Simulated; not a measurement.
# The stack of 1T-SnS2 under 1T-HfS2, upper layer turned by 180° under a gate, part 3 of 3

Wanted: Fermi level and gate voltage of the stack of 1T-SnS2 under 1T-HfS2, upper layer turned by 180° as it is charged.

Plane-wave DFT, PBE-D3(BJ), built-in PAW.

So far. Step 8 (Gated layer, added electrons 6×10¹³ per cm²): Against the uncharged case this takes +6.16 V.

### Step 9. Gated layer, added electrons -6×10¹³ per cm²

input.yaml reads:

```yaml
crystal:
  lattice:
    - [3.6398617683, 0.0, 0.0]
    - [-1.8199308841, 3.1522127576, 0.0]
    - [0.0, 0.0, 46.8424067818]
  atoms:
    - { symbol: S, position: [0.6666666667, 0.3333333333, 0.4056153666] }
    - { symbol: Sn, position: [0.0, 0.0, 0.4374705185] }
    - { symbol: S, position: [0.3333333333, 0.6666666667, 0.4692649558] }
    - { symbol: S, position: [0.6666666667, 0.3333333333, 0.5327515624] }
    - { symbol: Hf, position: [0.3333333333, 0.6666666667, 0.5635410793] }
    - { symbol: S, position: [0.0, 0.0, 0.5943846334] }
  periodic: [true, true, false]
  symmetry: { detect: true }
total_charge: 0.068842
kpoints:
  mp_grid: { grid: [48, 48, 1] }
  band_path:
    path: [[0, 0, 0], [0.5, 0, 0], [0.33333333, 0.33333333, 0], [0, 0, 0]]
    npoints: 16
hamiltonian:
  xc: pbe
  dispersion: d3bj
scf:
  occupations: { method: fermi_dirac, width: 0.02585 }
  convergence: { dr2_threshold: 1.0e-10 }
output:
  forces: true
  eigenvalues: true
  dos: { projected: true, e_range: [-3, 3], de: 0.01 }
  write_potential: true
  write_density: true
  volumetric_format: npy
  elf: true
external_charges:
  - { charge: 0, barrier: 10, axis: 3, height: 32.342, sigma: 0.25 }
  - { charge: -0.068842, axis: 3, height: 33.842, sigma: 0.5 }
```

On the command line:

```sh
> dft run input.yaml --threads 4 --pin off --max-ram 12288MiB --backend cpu --events-out ev --progress --plain --runs-dir out
```

Numbers of over 12 decimals in the logs are rounded to 6 here.

What it wrote:

```text
[...]
Crystal: 6 atoms, lattice volume = 537.452 Å³
Basis set: ecut = 420 eV, 10321 PW (Γ), exchange–correlation on 50×50×640 points (8 copies of the dense FFT grid, shifted against one another)
Bands: 39, of which v1, the nominal top of the filled ones, is band 32 counted from 1 (31 counted from 0)
Symmetry: 6 space group operations
[...]
k-points: 217 of 2304 (time reversal used)
[...]
--- Band table (eV; the first three rows and the last of 217) ---
  k-point 0: bands = [... 28 lower, -9.6107, -9.6107, -9.1606, -9.1606, -7.0745, -7.0745, -6.9346, -6.2488, ... 3 higher]
  k-point 1: bands = [... 28 lower, -9.6130, -9.6036, -9.1967, -9.1745, -7.0697, -7.0570, -6.9120, -6.2376, ... 3 higher]
  k-point 2: bands = [... 28 lower, -9.5866, -9.5832, -9.2993, -9.2146, -7.0582, -7.0063, -6.8505, -6.2043, ... 3 higher]
  k-point 216: bands = [... 28 lower, -10.9932, -10.8693, -10.1633, -10.1594, -6.9251, -6.3400, -5.5246, -5.4776, ... 3 higher]
[key lines of the parts left out:]
SCF converged after 16 iterations
Free energy (F): -25360.645932 eV
Fermi energy:    -9.311010 eV
```

Wall time 4.4 min (4 threads of Arm Neoverse V1, shared host); peak memory 3.1 GiB; 18 min of CPU time.

Against the uncharged case this takes -6.28 V.

### Step 10. The series together

This step: plane-wave DFT, PBE-D3(BJ), built-in PAW; charging by gates.

The potential behind each gate is read from every run and counted from the uncharged case.

Voltage on the gate against the layer's Fermi level, from the uncharged case. The gate voltage by added electrons:

| added electrons (10¹³ per cm²) | gate voltage (V) |
| --- | --- |
| -6.00 | -6.28 |
| -2.00 | -2.49 |
| -0.50 | -1.03 |
| 0.00 | 0 |
| 0.50 | 1.04 |
| 2.00 | 2.47 |
| 6.00 | 6.16 |

Charge step over voltage step between neighbouring densities. Total capacitance against added electrons:

| added electrons (10¹³ per cm²) | total capacitance (µF/cm²) |
| --- | --- |
| -4.00 | 1.69 |
| -1.25 | 1.66 |
| -0.25 | 0.775 |
| 0.25 | 0.771 |
| 1.25 | 1.67 |
| 4.00 | 1.74 |

Work function of the face away from the gate. The work function of the far face by added electrons:

| added electrons (1e13 /cm²) | work function of the far face (eV) |
| --- | --- |
| -6.00 | 6.52 |
| -2.00 | 6.51 |
| -0.50 | 6.45 |
| 0.00 | 5.88 |
| 0.50 | 5.34 |
| 2.00 | 5.34 |
| 6.00 | 5.37 |

By hand: 10¹³ electrons per cm² are 0.001 e/Å², which by Gauss's law end a field of 0.181 V/Å. At 6×10¹³ holes per cm² the field towards a gate is 1.086 V/Å, which over the 6 Å from the outer atoms would drop 6.51 V; the run needs 6.28 V.

### Step 11. The same run with other settings

This step: plane-wave DFT, PBE-D3(BJ), built-in PAW.

An input spoilt on purpose, to show how the run answers: it repeats the earlier run at 0.5 × 10¹³ added electrons per cm² with kpoints.mp_grid.grid from [48, 48, 1] to [48, 47, 2], and scf.max_iter set to 75.

input.yaml, the sections that differ from step 9:

```yaml
total_charge: -0.005737
kpoints:
  mp_grid: { grid: [48, 47, 2] }
scf:
  occupations: { method: fermi_dirac, width: 0.02585 }
  convergence: { dr2_threshold: 1.0e-10 }
  max_iter: 75
output:
  forces: true
  eigenvalues: true
  write_potential: true
  write_density: true
  volumetric_format: npy
external_charges:
  - { charge: 0, barrier: 10, axis: 3, height: 32.342, sigma: 0.25 }
  - { charge: 0.005737, axis: 3, height: 33.842, sigma: 0.5 }
# crystal, hamiltonian: as in step 9
```

What it wrote:

```text
Warning: crystal.symmetry: narrowed to the stabiliser of the k-point mesh — unitary ops 6 → 1; excluded 5 operations that carry a point of the 48×47×2 mesh (shift [0, 0, 0]) off the mesh (the run samples exactly the mesh kpoints.mp_grid names, as under crystal.symmetry.detect: false, and its converged state has the mesh's symmetry, not the crystal's; ε∞, the Born charges and the force constants of a linear response (`dielectric:` by the response, `phonons.method: dfpt`) are averaged over those of the crystal's operations that the state keeps within a tolerance, where `mesh_tensors`, `unaveraged_element` or `gamma_mean_max_change_ev_ang2` stands beside them; [rest of the remark cut]
Engine: dft, aarch64-unknown-linux-gnu
Pseudopotentials: kind: paw
Pseudopotential: S, paw, valence charge 6, recommended cutoff 420 eV (normal), S.paw
Pseudopotential: Sn, paw, valence charge 14, recommended cutoff 420 eV (normal), Sn.paw
Pseudopotential: Hf, paw, valence charge 26, recommended cutoff 420 eV (normal), Hf.paw
Functional definition: PBE
  parameter kappa = 0.804
  parameter beta = 0.066725
  exchange = pbe_x(kappa = kappa, mu = beta*pi^2/3)
  correlation = pbe_c(beta = beta)
name one with --spill-dir DIR, on a local disk that has 5.11 GiB free on top of a fifth of its size, which is kept free (a 1 TiB disk: 209.91 GiB free)
with nothing else changed it takes a maximum of at least 15.62 GiB, with nothing to spare, and 17.18 GiB leaves up to a tenth: --max-ram 17.18GiB where that set the maximum, else more of the term that did, and with no share typed, where 17.18 GiB is over 0.88 of the host's memory or its container's limit, a share of 0.88 or more that holds the maximum too (--max-ram-frac F), where one does; The budget is ten eleventh [...]
```

Run time: 28 s. Hardware: 4 threads; peak memory 1.5 GiB.

The program refused the input before any cycle.

The fault put into the input: a mesh that breaks the symmetry.

### Step 12. Varying the input

Another changed input: it repeats the earlier run at 0.5 × 10¹³ added electrons per cm² with accuracy to low.

Changes to input.yaml since step 11:

```diff
@@ -16,3 +16,3 @@
 kpoints:
-  mp_grid: { grid: [48, 47, 2] }
+  mp_grid: { grid: [48, 48, 1] }
 hamiltonian:
@@ -23,3 +23,2 @@
   convergence: { dr2_threshold: 1.0e-10 }
-  max_iter: 75
 output:
@@ -33 +32,2 @@
   - { charge: 0.005737, axis: 3, height: 33.842, sigma: 0.5 }
+accuracy: low
```

What it wrote:

```text
[...]
Crystal: 6 atoms, lattice volume = 537.452 Å³
Basis set: ecut = 420 eV, 10321 PW (Γ), exchange–correlation on 50×50×640 points (8 copies of the dense FFT grid, shifted against one another)
Bands: 39, of which v1, the nominal top of the filled ones, is band 32 counted from 1 (31 counted from 0)
Symmetry: 6 space group operations
[...]
k-points: 217 of 2304 (time reversal used)
[...]
SCF iter   1: F=—  HF=-25362.710168 eV  |F-HF|=—  |Δ(HF+E_count)|=         —  Δρ=2.42e-2  dr2=4.85e0  ethr=3.10e-3  ⟨swp⟩=17.9  Hψ=64937  notcnv=0
[...]
SCF iter  16: F=-25361.301642 eV  HF=-25361.301642 eV  |F-HF|=2.33e-10  |Δ(HF+E_count)|=  2.91e-10  Δρ=5.12e-8  dr2=2.84e-11  ethr=1.00e-12  ⟨swp⟩=25.7  Hψ=77523  notcnv=0
SCF 1 converged in 16 iterations: F = -25361.301642 eV  dr2 = 2.84e-11
[...]
SCF converged after 16 iterations
Free energy (F): -25361.301642 eV
[...]
Internal energy: -25361.301152 eV  (E = F + TS)
E sigma→0 (E₀):  -25361.301397 eV
Entropy (-TS):   -0.000490 eV (-0.082 meV/atom)
Fermi energy:    -5.062154 eV
[...]
--- Forces (eV/Å), atoms and charges each counted from 1 ---
  atom   1  S      0.00000000    -0.00000000     0.00130017
  atom   2  Sn     0.00000000     0.00000000    -0.00460692
  atom   3  S      0.00000000     0.00000000     0.00409334
  atom   4  S     -0.00000000    -0.00000000     0.00800387
  atom   5  Hf     0.00000000    -0.00000000    -0.02550217
  atom   6  S      0.00000000     0.00000000     0.01676978
  external charge   1     0.00000000     0.00000000     0.00020001
  external charge   2     0.00000000     0.00000000    -0.00025952
  max |Σ_I F_I| component, the external charges' with the atoms': 1.42e-6 eV/Å
--- Band table (eV; the first three rows and the last of 217) ---
  k-point 0: bands = [... 28 lower, -6.5419, -6.5419, -6.2162, -6.2162, -4.1373, -4.1373, -3.8842, -3.3308, ... 3 higher]
  k-point 1: bands = [... 28 lower, -6.5595, -6.5349, -6.2526, -6.2301, -4.1318, -4.1198, -3.8623, -3.3197, ... 3 higher]
  k-point 2: bands = [... 28 lower, -6.5970, -6.5186, -6.3559, -6.2697, -4.1195, -4.0690, -3.8020, -3.2867, ... 3 higher]
  k-point 216: bands = [... 28 lower, -8.0584, -8.0514, -7.1112, -7.0974, -3.8596, -3.4105, -2.5924, -2.5636, ... 3 higher]
```

Run time: 4 min. Hardware: 4 threads; peak memory 3.1 GiB.

| quantity | this run | earlier run | difference |
| --- | --- | --- | --- |
| potential beyond the upper barrier and gate, less the barrier, from the Fermi level (eV) | 4.786 | 4.786 | 0 |

Nothing in the table moves by 0.01 in its unit.

The change did no harm here.

### Step 13. Results

| Property | Result |
| --- | --- |
| gap with uncharged gates | 1.17 eV |
| gate voltage at 6×10¹³ holes per cm² | -6.28 V |
| gate voltage at 6×10¹³ electrons per cm² | +6.16 V |
| total capacitance near 4×10¹³ holes per cm² | 1.69 µF/cm² |

What this shows: Putting 6×10¹³ holes per cm² on the layer takes -6.28 V on the gate; how far the Fermi level moves against the bands is taken for single layers without spin and with an even electron count alone. Between the first holes and the first electrons the voltage runs over 2.07 V: the drop across the plates for that charge, plus the way of the Fermi level through the region of the 1.17 eV gap. The zero of the voltage lies where the smearing puts the uncharged Fermi level. Plates 6 Å apart would give 1.48 µF/cm² in vacuum; the computed total runs from 0.77 to 1.74 µF/cm². A value over that of the plates means that the screening charge has its centre outside the outer atoms; a low density of states works the other way. Few carriers sample few k-points, so the slopes at the lowest densities depend on the mesh and on the temperature. The gates are charged sheets behind model barriers, not atoms. Spin-orbit coupling is left out, which matters for the bands of elements this heavy.

[Logs are printed without paths, hosts, clocks, repeated set-up lines and the standing remarks that a program may print on its own settings, such as how far it seeks lower states.]

[Hosts, paths, dates, database ids (printed as entryN), source tags and the programs' standing remarks are cut or masked in the printed files.]

[Maps of the electrostatic potential energy from the program leave out the sawtooth potential of an applied field or a dipole correction, so their vacuum need not be flat; planar profiles and work functions include it.]
